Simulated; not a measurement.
## Charge state +1 of V_Ga-O_N in GaN (F-43m)

One charge state (+1) of a complex in GaN (F-43m), run in a cell of 54 host atoms with 1 site emptied and O put on another atom's site.

Calculated with an electronic-structure code; plane-wave PAW DFT, r2SCAN; relaxation and single points of a defect supercell at fixed charge in a uniform background.

**1. The starting structure**

The cell holds 53 atoms: 26 Ga, 26 N and 1 O. Cell: a = 9.542 Å, b = 9.542 Å, c = 9.542 Å, α = 60.0°, β = 60.0°, γ = 60.0°. It derives from GaN (space group F-43m). Nearest the centre at fractional (0.375, 0.542, 0.708): O30 at 0.97 Å, Ga46 at 2.45 Å, N34 at 2.45 Å, Ga29 at 2.45 Å, Ga25 at 2.45 Å, N18 at 2.45 Å, N35 at 2.45 Å, N28 at 3.33 Å. The cell carries charge +1.

As a file:

```xyz
53
Lattice="0.0000 6.7473 6.7473 6.7473 0.0000 6.7473 6.7473 6.7473 0.0000" Properties=species:S:1:pos:R:3 pbc="T T T"
Ga    0.0000    0.0000    0.0000
N     1.1245    1.1245    1.1245
Ga    2.2491    2.2491    0.0000
N     3.3736    3.3736    1.1245
Ga    4.4982    4.4982    0.0000
N     5.6227    5.6227    1.1245
Ga    2.2491    0.0000    2.2491
N     3.3736    1.1245    3.3736
Ga    4.4982    2.2491    2.2491
N     5.6227    3.3736    3.3736
Ga    6.7473    4.4982    2.2491
N     7.8718    5.6227    3.3736
Ga    4.4982    0.0000    4.4982
N     5.6227    1.1245    5.6227
Ga    6.7473    2.2491    4.4982
N     7.8718    3.3736    5.6227
Ga    8.9964    4.4982    4.4982
N    10.1209    5.6227    5.6227
Ga    0.0000    2.2491    2.2491
N     1.1245    3.3736    3.3736
Ga    2.2491    4.4982    2.2491
N     3.3736    5.6227    3.3736
Ga    4.4982    6.7473    2.2491
N     5.6227    7.8718    3.3736
Ga    2.2491    2.2491    4.4982
N     3.3736    3.3736    5.6227
Ga    4.4982    4.4982    4.4982
N     5.6227    5.6227    5.6227
Ga    6.7473    6.7473    4.4982
O     7.8718    7.8718    5.6227
Ga    4.4982    2.2491    6.7473
N     5.6227    3.3736    7.8718
Ga    6.7473    4.4982    6.7473
N     7.8718    5.6227    7.8718
N    10.1209    7.8718    7.8718
Ga    0.0000    4.4982    4.4982
N     1.1245    5.6227    5.6227
Ga    2.2491    6.7473    4.4982
N     3.3736    7.8718    5.6227
Ga    4.4982    8.9964    4.4982
N     5.6227   10.1209    5.6227
Ga    2.2491    4.4982    6.7473
N     3.3736    5.6227    7.8718
Ga    4.4982    6.7473    6.7473
N     5.6227    7.8718    7.8718
Ga    6.7473    8.9964    6.7473
N     7.8718   10.1209    7.8718
Ga    4.4982    4.4982    8.9964
N     5.6227    5.6227   10.1209
Ga    6.7473    6.7473    8.9964
N     7.8718    7.8718   10.1209
Ga    8.9964    8.9964    8.9964
N    10.1209   10.1209   10.1209
```

The host's dielectric constants go in as inputs: 6.00 for the electrons alone, 10.56 with the ions, computed on the host (DFPT, PBEsol, on the r2SCAN cell), and a cell off the functional's own equilibrium shifts the ionic part.

The cell's shortest repeat is 9.5 Å.

Spin is on, and the cell's moment is fixed at 1 μB.

**2. Relaxing the atoms, r2SCAN**

Random displacements of about 0.05 Å break the site symmetry at the start, so that the relaxation can reach a distorted minimum if there is one. Forces are taken on a 2×2×2 shifted mesh. The cell holds 1 electron fewer than the neutral one, with a uniform background that keeps it neutral on the whole. The electron count is odd, so at least one spin is unpaired; this run locks the moment at 1 μB.

File qp1_M1.relax/input.yaml:

```yaml
crystal:
  lattice:
    - [0.0, 6.74729083, 6.74729083]
    - [6.74729083, 0.0, 6.74729083]
    - [6.74729083, 6.74729083, 0.0]
  atoms:
    - { symbol: Ga, position: [0.0, 0.0, 0.0] }
    - { symbol: "N", position: [0.08333333, 0.08333333, 0.08333333] }
    - { symbol: Ga, position: [0.0, 0.0, 0.33333333] }
    - { symbol: "N", position: [0.08333333, 0.08333333, 0.41666667] }
    - { symbol: Ga, position: [0.0, 0.0, 0.66666667] }
    - { symbol: "N", position: [0.08333333, 0.08333333, 0.75] }
    - { symbol: Ga, position: [0.0, 0.33333333, 0.0] }
    - { symbol: "N", position: [0.08333333, 0.41666667, 0.08333333] }
    - { symbol: Ga, position: [0.0, 0.33333333, 0.33333333] }
    - { symbol: "N", position: [0.08333333, 0.41666667, 0.41666667] }
    - { symbol: Ga, position: [0.0, 0.33333333, 0.66666667] }
    - { symbol: "N", position: [0.08333333, 0.41666667, 0.75] }
    - { symbol: Ga, position: [0.0, 0.66666667, 0.0] }
    - { symbol: "N", position: [0.08333333, 0.75, 0.08333333] }
    - { symbol: Ga, position: [0.0, 0.66666667, 0.33333333] }
    - { symbol: "N", position: [0.08333333, 0.75, 0.41666667] }
    - { symbol: Ga, position: [0.0, 0.66666667, 0.66666667] }
    - { symbol: "N", position: [0.08333333, 0.75, 0.75] }
    - { symbol: Ga, position: [0.33333333, 0.0, 0.0] }
    - { symbol: "N", position: [0.41666667, 0.08333333, 0.08333333] }
    - { symbol: Ga, position: [0.33333333, 0.0, 0.33333333] }
    - { symbol: "N", position: [0.41666667, 0.08333333, 0.41666667] }
    - { symbol: Ga, position: [0.33333333, 0.0, 0.66666667] }
    - { symbol: "N", position: [0.41666667, 0.08333333, 0.75] }
    - { symbol: Ga, position: [0.33333333, 0.33333333, 0.0] }
    - { symbol: "N", position: [0.41666667, 0.41666667, 0.08333333] }
    - { symbol: Ga, position: [0.33333333, 0.33333333, 0.33333333] }
    - { symbol: "N", position: [0.41666667, 0.41666667, 0.41666667] }
    - { symbol: Ga, position: [0.33333333, 0.33333333, 0.66666667] }
    - { symbol: O, position: [0.41666667, 0.41666667, 0.75] }
    - { symbol: Ga, position: [0.33333333, 0.66666667, 0.0] }
    - { symbol: "N", position: [0.41666667, 0.75, 0.08333333] }
    - { symbol: Ga, position: [0.33333333, 0.66666667, 0.33333333] }
    - { symbol: "N", position: [0.41666667, 0.75, 0.41666667] }
    - { symbol: "N", position: [0.41666667, 0.75, 0.75] }
    - { symbol: Ga, position: [0.66666667, 0.0, 0.0] }
    - { symbol: "N", position: [0.75, 0.08333333, 0.08333333] }
    - { symbol: Ga, position: [0.66666667, 0.0, 0.33333333] }
    - { symbol: "N", position: [0.75, 0.08333333, 0.41666667] }
    - { symbol: Ga, position: [0.66666667, 0.0, 0.66666667] }
    - { symbol: "N", position: [0.75, 0.08333333, 0.75] }
    - { symbol: Ga, position: [0.66666667, 0.33333333, 0.0] }
    - { symbol: "N", position: [0.75, 0.41666667, 0.08333333] }
    - { symbol: Ga, position: [0.66666667, 0.33333333, 0.33333333] }
    - { symbol: "N", position: [0.75, 0.41666667, 0.41666667] }
    - { symbol: Ga, position: [0.66666667, 0.33333333, 0.66666667] }
    - { symbol: "N", position: [0.75, 0.41666667, 0.75] }
    - { symbol: Ga, position: [0.66666667, 0.66666667, 0.0] }
    - { symbol: "N", position: [0.75, 0.75, 0.08333333] }
    - { symbol: Ga, position: [0.66666667, 0.66666667, 0.33333333] }
    - { symbol: "N", position: [0.75, 0.75, 0.41666667] }
    - { symbol: Ga, position: [0.66666667, 0.66666667, 0.66666667] }
    - { symbol: "N", position: [0.75, 0.75, 0.75] }
  host:
    repeats: [3, 3, 3]
    atoms:
      - { symbol: Ga, position: [0.0, 0.0, 0.0] }
      - { symbol: "N", position: [0.25, 0.25, 0.25] }
total_charge: 1
basis:
  ecutwfc: 500
  xc_grid: 2
hamiltonian:
  xc: r2scan
  pseudopotentials: { kind: paw, paw: { folder: soft_1 } }
kpoints:
  mp_grid: { grid: [2, 2, 2], shift: [0.5, 0.5, 0.5] }
magnetization:
  spin_polarized: true
  initial_magnetization: 1
  spin_locking: { lock_magnetization: hard }
scf:
  occupations: { method: fixed }
  max_iter: 100
output:
  forces: true
  charged_corrections:
    epsilon: 6.0
    static_epsilon: 10.56
    defect_position: [0.375, 0.541667, 0.708333]
relax:
  f_tol: 0.02
  max_steps: 80
  random_displacement: { amplitude: 0.05, seed: 7082 }
checkpoint:
  write: "../qp1_M1.relax.run"
  compress: false
  write_wavefunctions: true
  write_every: 100000
```

Command:

```console
$ dft run input.yaml --threads 4 --pin off --max-ram 15073MiB --backend cpu --events-out ev --progress --plain --runs-dir out
```

Numbers of over 12 decimals in the logs are rounded to 6 here.

Log:

```text
[... repeated set-up lines and file paths are left out, and long positions are rounded to six places ...]
Warning: This run holds its total moment fixed (magnetization.spin_locking.lock_magnetization: hard) and mixes its density by anderson or broyden (scf.mixing.algorithm, typed or taken by auto). [...]
Engine: dft, aarch64-unknown-linux-gnu
Pseudopotentials: kind: paw
Pseudopotential: Ga, paw, valence charge 13, recommended cutoff 500 eV (meta_gga), soft_1/Ga.paw
Pseudopotential: N, paw, valence charge 5, recommended cutoff 500 eV (meta_gga), soft_1/N.paw
Pseudopotential: O, paw, valence charge 6, recommended cutoff 500 eV (meta_gga), soft_1/O.paw
Functional definition: r2SCAN
  parameter k0 = 0.174
  parameter k1 = 0.065
  parameter a1 = 4.9479
  exchange = r2scan_x(k0 = k0, k1 = k1, a1 = a1)
  correlation = r2scan_c
Crystal: 53 atoms, lattice volume = 614.353 Å³
Basis set: ecut = 500 eV, 15593 PW (Γ), exchange–correlation on 144×144×144 points (8 copies of the dense FFT grid, shifted against one another)
Bands: 290, of which v1, the nominal top of the filled ones, is band 237 counted from 1 (236 counted from 0)
Symmetry: 1 space group operations
k-points: 4 of 8 (time reversal used)
Non-local potential: Ga, projectors of the file, l = 0: 2, l = 1: 2, l = 2: 3, l = 3: 1
Non-local potential: N, projectors of the file, l = 0: 2, l = 1: 2, l = 2: 1
Non-local potential: O, projectors of the file, l = 0: 2, l = 1: 2, l = 2: 1
PAW form: soft (Blöchl's): semilocal exchange-correlation on the pseudo side does not see the compensation charge
PAW frozen core: Ga, regenerated for the run's functional (the file was generated under x = pbe(κ = 0.804, μ = 0.219515), c = pbe(β = 0.066725))
PAW frozen core: N, regenerated for the run's functional (the file was generated under x = pbe(κ = 0.804, μ = 0.219515), c = pbe(β = 0.066725))
PAW frozen core: O, regenerated for the run's functional (the file was generated under x = pbe(κ = 0.804, μ = 0.219515), c = pbe(β = 0.066725))
PAW one-centre angular grid: Ga, 590 points (default); XC on 160 Gauss nodes
PAW one-centre angular grid: N, 302 points (default); XC on 160 Gauss nodes
PAW one-centre angular grid: O, 302 points (default); XC on 160 Gauss nodes
Initial density: superposition of atomic densities (chi_scale 0.1, normalization cell, long waves kept (reshape's long-wave potential 0.37 eV rms))
Starting moments: Σ|m| = 1 μB on 53 of 53 sites
Initial wavefunctions: pseudopotential atomic-orbital guess
Functional: x = r2scan, c = r2scan; τ floored in thin density (d = 2e-4 eV/Å³)
SCF iter   1: F=—  HF=-109174.569124 eV  |F-HF|=—  |Δ(HF+E_count)|=         —  Δρ=6.78e-2 (↑6.59e-2 ↓6.78e-2)  dr2=1.07e2  dr2_τ=2.04e0  dr2_m=2.15e-1  M=1.000 μB ∫|m|=1.072 μB  β_m=1.20  ethr=3.10e-3  ⟨swp⟩=4.0  Hψ=6218  notcnv=0  defer=396
preconditioner: auto → Resta (q_TF=auto, 2.612 Å⁻¹)  ε∞=4.3  [insulator: Δε(μ)=0.115 eV  Ē_g=17.839 eV  n_scr=168 (ndim 8)  ℏωp=32.6 eV  f_vac=0.001  ε∞_Penn≈4.3]
spin=Collinear: Resta preconditioning applied to the charge; magnetization (m = ρ↑ − ρ↓) channel mixes plain (no charge-response kernel on spin).
SCF iter   2: F=—  HF=-109160.476427 eV  |F-HF|=—  |Δ(HF+E_count)|=    1.41e1  Δρ=4.12e-2 (↑4.12e-2 ↓4.09e-2)  dr2=3.04e1  dr2_τ=4.14e-1  dr2_m=1.16e-2  M=1.000 μB ∫|m|=1.197 μB  β_m=1.20  ethr=3.10e-3  ⟨swp⟩=3.0  Hψ=4466  notcnv=0  defer=410  κ⁻¹=1.0e0(r=1)
SCF iter   3: F=—  HF=-109157.604007 eV  |F-HF|=—  |Δ(HF+E_count)|=    2.87e0  Δρ=2.70e-2 (↑2.62e-2 ↓2.70e-2)  dr2=1.16e1  dr2_τ=6.96e-2  dr2_m=2.00e-2  M=1.000 μB ∫|m|=1.439 μB  β_m=1.20  ethr=3.10e-3  ⟨swp⟩=2.0  Hψ=4293  notcnv=0  defer=408  κ⁻¹=1.2e-1(r=2)
SCF iter   4: F=—  HF=-109156.841909 eV  |F-HF|=—  |Δ(HF+E_count)|=   7.62e-1  Δρ=1.42e-2 (↑1.42e-2 ↓1.34e-2)  dr2=3.11e0  dr2_τ=5.21e-2  dr2_m=2.41e-2  M=1.000 μB ∫|m|=2.183 μB  β_m=1.20  ethr=2.45e-3  ⟨swp⟩=2.0  Hψ=4138  notcnv=0  defer=412  κ⁻¹=4.7e-2(r=3)
SCF iter   5: F=—  HF=-109156.699856 eV  |F-HF|=—  |Δ(HF+E_count)|=   1.42e-1  Δρ=9.39e-3 (↑9.39e-3 ↓9.26e-3)  dr2=1.56e0  dr2_τ=1.68e-2  dr2_m=1.79e-2  M=1.000 μB ∫|m|=2.607 μB  β_m=1.20  ethr=6.58e-4  ⟨swp⟩=2.5  Hψ=2799  notcnv=0  defer=412  κ⁻¹=7.2e-3(r=4)
SCF iter   6: F=—  HF=-109156.637025 eV  |F-HF|=—  |Δ(HF+E_count)|=   6.28e-2  Δρ=6.93e-3 (↑6.93e-3 ↓4.61e-3)  dr2=5.17e-1  dr2_τ=1.33e-2  dr2_m=9.76e-2  M=1.000 μB ∫|m|=2.567 μB  β_m=1.20  ethr=3.29e-4  ⟨swp⟩=2.6  Hψ=3876  notcnv=0  defer=412  κ⁻¹=4.2e-3(r=5)
SCF iter   7: F=—  HF=-109156.768127 eV  |F-HF|=—  |Δ(HF+E_count)|=   1.31e-1  Δρ=8.90e-3 (↑8.90e-3 ↓3.98e-3)  dr2=6.69e-1  dr2_τ=1.53e-2  dr2_m=1.68e-1  M=1.000 μB ∫|m|=2.704 μB  β_m=1.20  ethr=1.09e-4  ⟨swp⟩=2.8  Hψ=3944  notcnv=0  defer=412  κ⁻¹=6.5e-4(r=6)
SCF iter   8: F=—  HF=-109156.822683 eV  |F-HF|=—  |Δ(HF+E_count)|=   5.46e-2  Δρ=8.52e-3 (↑8.52e-3 ↓3.99e-3)  dr2=6.23e-1  dr2_τ=1.45e-2  dr2_m=1.59e-1  M=1.000 μB ∫|m|=2.793 μB  β_m=1.20  ethr=1.09e-4  ⟨swp⟩=2.0  Hψ=3857  notcnv=0  defer=402  κ⁻¹=2.0e-5(r=7)
SCF iter   9: F=—  HF=-109157.089862 eV  |F-HF|=—  |Δ(HF+E_count)|=   2.67e-1  Δρ=5.32e-3 (↑5.32e-3 ↓2.44e-3)  dr2=4.46e-1  dr2_τ=5.13e-3  dr2_m=3.71e-2  M=1.000 μB ∫|m|=3.114 μB  β_m=1.20  ethr=1.09e-4  ⟨swp⟩=3.9  Hψ=3851  notcnv=0  defer=412  κ⁻¹=1.5e-5(r=8)
[...]
relax step   5: F+E_penalty+E_count = -109159.31763491 eV  Δ(F+E_penalty+E_count) = -8.321e-8 eV  max|allowed force component| = 1.438e-2 eV/Å  Δτ_max = 0.0000 Å  (3 SCF iters, accepted)
NSCF: frozen V_eff on 4 k-points
the band table was solved once a step of the walk had ended and its energy, with any forces and stress, was formed, with the checks that follow a solve (9042 applications of the Hamiltonian). They found nothing against the state; [...]
iter 1 solved again at ethr=6.06e-12 eV; its pass at ethr=3.10e-3 eV (dr2=2.87e-8 eV) is discarded
SCF iter   1: F=—  HF=-109159.317635 eV  |F-HF|=—  |Δ(HF+E_count)|=         —  Δρ=1.18e-6 (↑1.18e-6 ↓1.15e-6)  dr2=2.87e-8  dr2_τ=2.92e-10  dr2_m=2.21e-10  M=1.000 μB ∫|m|=3.174 μB  β_m=1.20  ethr=6.06e-12  ⟨swp⟩=1.0  Hψ=6456  notcnv=0
SCF iter   2: F=-109159.317635 eV  HF=-109159.317635 eV  |F-HF|=1.58e-8  |Δ(HF+E_count)|=   1.43e-8  Δρ=9.10e-7 (↑9.10e-7 ↓9.10e-7)  dr2=1.87e-8  dr2_τ=1.16e-10  dr2_m=8.74e-12  M=1.000 μB ∫|m|=3.174 μB  ethr=6.06e-12  ⟨swp⟩=2.0  Hψ=4244  notcnv=0
SCF 6 converged in 2 iterations: F = -109159.317635 eV  dr2 = 1.87e-8
NSCF: frozen V_eff on 4 k-points
the band table was solved once a step of the walk had ended and its energy, with any forces and stress, was formed, with the checks that follow a solve (7101 applications of the Hamiltonian). They found nothing against the state; [...]
SCF converged after 2 iterations
Stability not checked: this state was not tested for a lower state beside it, because the mixer in use, unlike msr1, does not test its closes by its own steps (another_mixer; see scf.mixing.algorithm and scf.lower_state_search)
Magnetization: 1.0000 μB (237.0000 up, 236.0000 down)
Absolute magnetization: 3.1822 μB (∫|ρ↑−ρ↓|, with the PAW one-centre terms)
Spin contamination: 0.9583 ħ² per cell (⟨S²⟩ above its minimum at these occupations)
Per-site moments (μB) at R_I (Å): [(-6.196803977613794e-7, 0.802380), (-0.00264079, 0.801820), (-8.14945077831549e-6, 0.802419), [... 50 left out ...]
Free energy (F): -109159.317635 eV
Harris-Foulkes:  -109159.317635 eV  (|F-HF|=1.58e-8)
Internal energy: -109159.317635 eV  (E = F + TS)
E sigma→0 (E₀):  -109159.317635 eV
Fermi energy:    8.882367 (↑ 8.857234, ↓ 8.882367) eV
--- Per-component energies (eV) ---
  E_band       = -603.088832
  E_kinetic    = 6402.270223
  E_local      = -39090.258298  (includes V_loc(G=0)·N_el)
  E_nonlocal   = -1323.525198
  E_hartree    = 24364.987346
  E_xc         = -3069.858276
  E_vxc        = -3723.596409  (∫ρ·V_xc dr)
  E_paw        = -55842.320024  (= ΣΔE_a)
  E_vpaw       = -11802.224128  (= ΣTr[D̂ρ^β])
  E_aug_tail   = 0.000702  (compensation charges beyond the density's cutoff)
  E_vtau       = 204.270935  (kinetic-family band-sum trace: ∫τ·v_τ [+ j·A + Jᵃ·Aᵃ] dr)
  E_ewald      = -40582.833785
  E_core_change = -17.780325  (= ΣΔE_core)
  E_smearing   = -0.000000  (= −TS)
  E_closure    = -0.000000  (closes the sum)
  E_deformation_potential = 17.577665  (in the stress; not in F)
  Σ components = -109159.317635   (vs F -109159.317635, Δ=0.00e0)
--- Forces (eV/Å), atoms counted from 1 ---
  atom   1  Ga     0.00039030     0.00031275    -0.00241560
  atom   2  N     -0.00371475     0.00578384     0.00193681
  [... 9 atoms left out ...]
  atom  12  N      0.00377887    -0.00376406    -0.00127623
  [... 5 atoms left out ...]
  atom  18  N      0.01009426    -0.01239790    -0.00783066
  [... 6 atoms left out ...]
  atom  25  Ga     0.00996791    -0.01239435     0.00942210
  [... 2 atoms left out ...]
  atom  28  N     -0.00337975    -0.00118354     0.00258996
  atom  29  Ga     0.01011691    -0.01445497     0.00726641
  atom  30  O     -0.00329264     0.00495849     0.00138577
  [... 2 atoms left out ...]
  atom  33  Ga    -0.00169624    -0.00011972    -0.01326605
  atom  34  N     -0.00992632    -0.01273879     0.00944043
  atom  35  N      0.01254134     0.01194435     0.01020939
  [... 10 atoms left out ...]
  atom  46  Ga     0.01098944    -0.00847457     0.00667146
  [... 7 atoms left out ...]
  max |Σ_I F_I| component: 4.55e-3 eV/Å
--- Charged-cell corrections in eV (Makov–Payne, q = +1.000 e, ε = 10.560) ---
  F (periodic)     = -109159.317635  (uncorrected; the corrections below are reported, never added to it)
  E_corr1          = +0.231646  (monopole, q²α_M/2εL)
  F Makov-Payne    = -109159.085989  (F + E_corr1; no measured alignment; for a localised charge, not one spread in a band: unchecked)
  no potential alignment in this run, which stands beside a crystal: run the host's input off dft write-host-input, and read the two finished runs by dft place-levels (neither reads a slab, a wire or a sheet, whose cell leaves a vacuum)
--- Band table (eV; the first three rows and the last of 8) ---
  k-point 0 ↑: bands = ["-10.5070", "-7.7068", "-7.3086", "-7.1514", [... 282 left out ...] "18.3270", "18.3596", "18.5005", "18.6888"]
  k-point 1 ↑: bands = ["-10.5067", "-7.5523", "-7.4059", "-7.2301", [... 282 left out ...] "18.1439", "18.1833", "18.2555", "18.7969"]
  [... further k-points left out ...]
--- Relaxed structure (5 steps of the walk, 5 accepted, 0 SCFs on fresh bases) ---
  F+E_penalty+E_count = -109159.31763491 eV   max|allowed force component| = 1.438e-2 eV/Å
  atoms:
    - { symbol: Ga, position: [5.551211212328534e-5, 0.000372, 4.302394297974615e-6] }
    - { symbol: N, position: [0.083866, 0.083068, 0.083181] }
    [... 9 atoms left out ...]
    - { symbol: N, position: [0.085133, 0.416196, 0.750122] }
    [... 5 atoms left out ...]
    - { symbol: N, position: [0.051643, 0.761702, 0.760001] }
    [... 6 atoms left out ...]
    - { symbol: Ga, position: [0.333104, 0.332111, 0.002118] }
    [... 2 atoms left out ...]
    - { symbol: N, position: [0.417292, 0.416370, 0.417955] }
    - { symbol: Ga, position: [0.333164, 0.332095, 0.665958] }
    - { symbol: O, position: [0.424119, 0.394940, 0.757113] }
    [... 2 atoms left out ...]
    - { symbol: Ga, position: [0.331318, 0.664538, 0.333237] }
    - { symbol: N, position: [0.427218, 0.761827, 0.384612] }
    - { symbol: N, position: [0.427166, 0.761855, 0.759650] }
    [... 10 atoms left out ...]
    - { symbol: Ga, position: [0.669165, 0.332024, 0.666041] }
    [... 7 atoms left out ...]
```

It took 12 min on 4 threads of Arm Neoverse V2, shared host; peak memory 5.9 GiB.

The steps of the relaxation:

| step | energy less that of the first step (eV) | largest force component (eV/Å) |
| --- | --- | --- |
| 1 | 0.0000 | 1.8756 |
| 2 | -1.6513 | 1.0009 |
| 3 | -2.0963 | 0.0930 |
| 4 | -2.0990 | 0.0144 |
| 5 | -2.0990 | 0.0144 |

The atoms that moved most (Å, from the sites as typed, ahead of the random displacement, the mean shift of all atoms taken out):

| atom | dx | dy | dz | length |
| --- | --- | --- | --- | --- |
| N18 | 0.146 | -0.146 | -0.139 | 0.249 |
| N34 | -0.137 | -0.145 | 0.147 | 0.248 |
| N35 | 0.145 | 0.136 | 0.147 | 0.247 |
| O30 | -0.099 | 0.099 | -0.100 | 0.172 |
| Ga23 | 0.024 | -0.038 | 0.024 | 0.051 |
| Ga21 | 0.037 | -0.023 | 0.024 | 0.050 |
| Ga5 | 0.024 | -0.024 | 0.035 | 0.049 |
| Ga52 | -0.037 | 0.014 | 0.013 | 0.041 |

The largest force component ends at 0.0144 eV/Å, within the tolerance of 0.02 eV/Å. The energy fell by 2.10 eV, counted from the randomly displaced start.

Neighbours of the ideal centre at the end:

| atom | distance (Å) |
| --- | --- |
| O30 | 1.143 |
| Ga25 | 2.468 |
| Ga29 | 2.468 |
| Ga46 | 2.470 |
| N18 | 2.685 |
| N35 | 2.687 |
| N34 | 2.687 |
| N8 | 3.313 |
| N12 | 3.313 |
| N26 | 3.314 |
| N28 | 3.314 |
| N47 | 3.316 |
| N45 | 3.317 |
| Ga17 | 3.338 |
| Ga13 | 3.339 |
| Ga31 | 3.341 |

(Continued in part 2 of 2.)

[Logs are printed without paths, hosts, clocks, repeated set-up lines and the standing remarks that a program may print on its own settings, such as how far it seeks lower states.]

[Hosts, paths, dates, database ids (printed as entryN), source tags and the programs' standing remarks are cut or masked in the printed files.]

[A defect's name tells the site on which it was built; relaxed atoms can leave that site.]

[For some hosts the program warned that the k-mesh of the response run may be too coarse for force constants and the static dielectric constant; such warnings are not shown here.]
